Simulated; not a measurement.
**The energy per atom of H2 molecule**

Aim: the relaxed structure and energy per atom of H2 molecule, a reference for formation energies.

Program: an electronic-structure code. Level of theory: plane-wave PAW DFT, PBE; relaxation of a reference phase for chemical potentials; PAW set soft_1. Results are calculated unless marked as measured.

### Step 1. The structure

The cell holds 2 atoms: 2 H. Cell: a = 12.000 Å, b = 12.500 Å, c = 13.000 Å, α = 90.0°, β = 90.0°, γ = 90.0°. Vacuum lies along a, b and c.

### Step 2. Reference phase

The free atoms are relaxed at fixed cell.

File pbe/input.yaml:

```yaml
crystal:
  lattice:
    - [12.0, 0.0, 0.0]
    - [0.0, 12.5, 0.0]
    - [0.0, 0.0, 13.0]
  atoms:
    - { symbol: H, position: [0.45, 0.47, 0.4711538462] }
    - { symbol: H, position: [0.45, 0.47, 0.5288461538] }
basis:
  ecutwfc: 420
  xc_grid: 2
hamiltonian:
  xc: pbe
  pseudopotentials: { kind: paw, paw: { folder: soft_1 } }
kpoints:
  mp_grid: { grid: [1, 1, 1] }
scf:
  occupations: { method: fixed }
  max_iter: 150
output:
  forces: true
relax:
  f_tol: 0.01
  max_steps: 60
checkpoint:
  write: "../pbe.run"
  compress: false
  write_wavefunctions: false
  write_every: 100000
```

Started as:

```console
$ dft run input.yaml --threads 2 --pin off --max-ram 7536MiB --backend cpu --events-out ev --progress --plain --runs-dir out
```

Numbers of over 12 decimals in the logs are rounded to 6 here.

Output:

```text
[... repeated set-up lines and file paths are left out, and long positions are rounded to six places ...]
Engine: dft, aarch64-unknown-linux-gnu
Pseudopotentials: kind: paw
Pseudopotential: H, paw, valence charge 1, recommended cutoff 420 eV (normal), soft_1/H.paw
Functional definition: PBE
  parameter kappa = 0.804
  parameter beta = 0.066725
  exchange = pbe_x(kappa = kappa, mu = beta*pi^2/3)
  correlation = pbe_c(beta = beta)
Crystal: 2 atoms, lattice volume = 1950.000 Å³
Basis set: ecut = 420 eV, 38063 PW (Γ), exchange–correlation on 162×180×180 points (8 copies of the dense FFT grid, shifted against one another)
Bands: 5, of which v1, the nominal top of the filled ones, is band 1 counted from 1 (0 counted from 0)
Symmetry: 8 space group operations
Space group: Pmmm (ITA 47), of the structure as read, at distance tolerance 1.2e-4 Å
k-points: 1
Non-local potential: H, projectors of the file, l = 0: 2, l = 1: 1
PAW form: soft (Blöchl's): semilocal exchange-correlation on the pseudo side does not see the compensation charge
PAW one-centre angular grid: H, 110 points (default); XC on 64 Gauss nodes
Initial density: superposition of atomic densities (neutral atoms: chi_scale 0, normalization atom)
Initial wavefunctions: pseudopotential atomic-orbital guess
Functional: x = pbe(κ = 0.804, μ = 0.219515), c = pbe(β = 0.066725)
SCF iter   1: F=—  HF=-32.401180 eV  |F-HF|=—  |Δ(HF+E_count)|=         —  Δρ=1.00e-2  dr2=1.56e0  ethr=3.10e-3  ⟨swp⟩=5.0  Hψ=52  notcnv=0  defer=2
preconditioner: auto → Resta (q_TF=auto, 0.866 Å⁻¹)  ε∞=1.0  [insulator: Δε(μ)=12.885 eV  Ē_g=13.490 eV  n_scr=18 (ndim 8)  ℏωp=1.2 eV  f_vac=0.912  ε∞_Penn≈1.0  vacuum switching on, ρ_ref=1.3e-2 e/Å³]
SCF iter   2: F=—  HF=-31.836105 eV  |F-HF|=—  |Δ(HF+E_count)|=   5.65e-1  Δρ=3.60e-3  dr2=2.09e-1  ethr=3.10e-3  ⟨swp⟩=4.0  Hψ=18  notcnv=0  defer=2
SCF iter   3: F=—  HF=-31.744208 eV  |F-HF|=—  |Δ(HF+E_count)|=   9.19e-2  Δρ=2.49e-4  dr2=7.63e-4  ethr=3.10e-3  ⟨swp⟩=3.0  Hψ=9  notcnv=0  defer=2
SCF iter   4: F=—  HF=-31.743937 eV  |F-HF|=—  |Δ(HF+E_count)|=   2.71e-4  Δρ=4.46e-5  dr2=4.12e-5  ethr=3.82e-5  ⟨swp⟩=3.0  Hψ=18  notcnv=0  defer=2
SCF iter   5: F=-31.743922 eV  HF=-31.743922 eV  |F-HF|=1.49e-7  |Δ(HF+E_count)|=   1.53e-5  Δρ=4.34e-6  dr2=3.72e-7  ethr=1.25e-7  ⟨swp⟩=4.0  Hψ=10  notcnv=0
SCF 1 converged in 5 iterations: F = -31.743922 eV  dr2 = 3.72e-7
  greatest PAW one-centre occupation: 0.371 electrons in one spin orbital (limit 2), on the H atom at site 1 (counted from 0), in its partial waves of l = 0
relax step   1: F+E_penalty+E_count = -31.74392155 eV  Δ(F+E_penalty+E_count) = +0.000e0 eV  max|allowed force component| = 2.397e-2 eV/Å  Δτ_max = 0.0000 Å  (5 SCF iters, dr2 threshold 2.50e-6 eV, accepted)
Initial density: handed on by an earlier stage of this run
Initial wavefunctions: those handed on with the density
iter 1 solved again at ethr=2.88e-8 eV; its pass at ethr=3.10e-3 eV (dr2=5.76e-7 eV) is discarded
SCF iter   1: F=—  HF=-31.743930 eV  |F-HF|=—  |Δ(HF+E_count)|=         —  Δρ=9.89e-6  dr2=7.92e-7  ethr=2.88e-8  ⟨swp⟩=2.0  Hψ=33  notcnv=0  defer=1
automatic band count: iteration 1 solves 4 bands in place of 5: the levels show a gap, and the empty bands left out lie too high to hold charge; the band table lists the bands solved (type scf.n_extra_bands for more)
SCF iter   2: F=—  HF=-31.743930 eV  |F-HF|=—  |Δ(HF+E_count)|=   3.22e-7  Δρ=4.24e-6  dr2=1.34e-7  ethr=2.88e-8  ⟨swp⟩=2.0  Hψ=5  notcnv=0  defer=1
SCF iter   3: F=-31.743931 eV  HF=-31.743931 eV  |F-HF|=1.02e-8  |Δ(HF+E_count)|=   2.03e-7  Δρ=3.87e-7  dr2=1.53e-9  ethr=5.00e-9  ⟨swp⟩=3.0  Hψ=8  notcnv=0
SCF 2 converged in 3 iterations: F = -31.743931 eV  dr2 = 1.53e-9
relax step   2: F+E_penalty+E_count = -31.74393054 eV  Δ(F+E_penalty+E_count) = -8.988e-6 eV  max|allowed force component| = 2.108e-3 eV/Å  Δτ_max = 0.0003 Å  (3 SCF iters, accepted)
SCF converged after 3 iterations
Free energy (F): -31.743931 eV
Harris-Foulkes:  -31.743931 eV  (|F-HF|=1.02e-8)
Internal energy: -31.743931 eV  (E = F + TS)
E sigma→0 (E₀):  -31.743931 eV
Fermi energy:    -10.316930 eV
--- Per-component energies (eV) ---
  E_band       = -20.633860
  E_kinetic    = 26.458094
  E_local      = -82.604920  (includes V_loc(G=0)·N_el)
  E_nonlocal   = 1.370321
  E_hartree    = 29.065527
  E_xc         = -17.376708
  E_vxc        = -22.326115  (∫ρ·V_xc dr)
  E_paw        = -1.314296  (= ΣΔE_a)
  E_vpaw       = -1.660201  (= ΣTr[D̂ρ^β])
  E_aug_tail   = -0.001994  (compensation charges beyond the density's cutoff)
  E_ewald      = 12.660047
  E_smearing   = -0.000000  (= −TS)
  E_closure    = -0.000000  (closes the sum)
  Σ components = -31.743931   (vs F -31.743931, Δ=0.00e0)
--- Forces (eV/Å), atoms counted from 1 ---
  atom   1  H      0.00000000     0.00000000    -0.00210835
  atom   2  H      0.00000000     0.00000000     0.00210835
  max |Σ_I F_I| component: 1.62e-27 eV/Å
--- Relaxed structure (2 steps of the walk, 2 accepted, 0 SCFs on fresh bases) ---
  F+E_penalty+E_count = -31.74393054 eV   max|allowed force component| = 2.108e-3 eV/Å
  atoms:
    - { symbol: H, position: [0.45, 0.470000, 0.471128] }
    - { symbol: H, position: [0.45, 0.470000, 0.528872] }
```

Run time: 5.4 s. Hardware: 2 threads of Arm Neoverse V2, shared host; peak memory 0.63 GiB; 5 s of CPU time.

Hardly anything moved in the relaxation; the energy changed by under 0.2 meV an atom.

This step gave:

```
energy per atom on the program's zero : -15.87 eV
```

### Step 3. Results

```yaml
bond_length: 0.751 Å
```

In words: The energy per atom is on the program's own zero and has a meaning only in differences between runs alike.

[Logs are printed without paths, hosts, clocks, repeated set-up lines and the standing remarks that a program may print on its own settings, such as how far it seeks lower states.]

[Elemental Th, Pa, Ac and Ra were run at their measured lattice, without relaxation.]

[Hosts, paths, dates, database ids (printed as entryN), source tags and the programs' standing remarks are cut or masked in the printed files.]
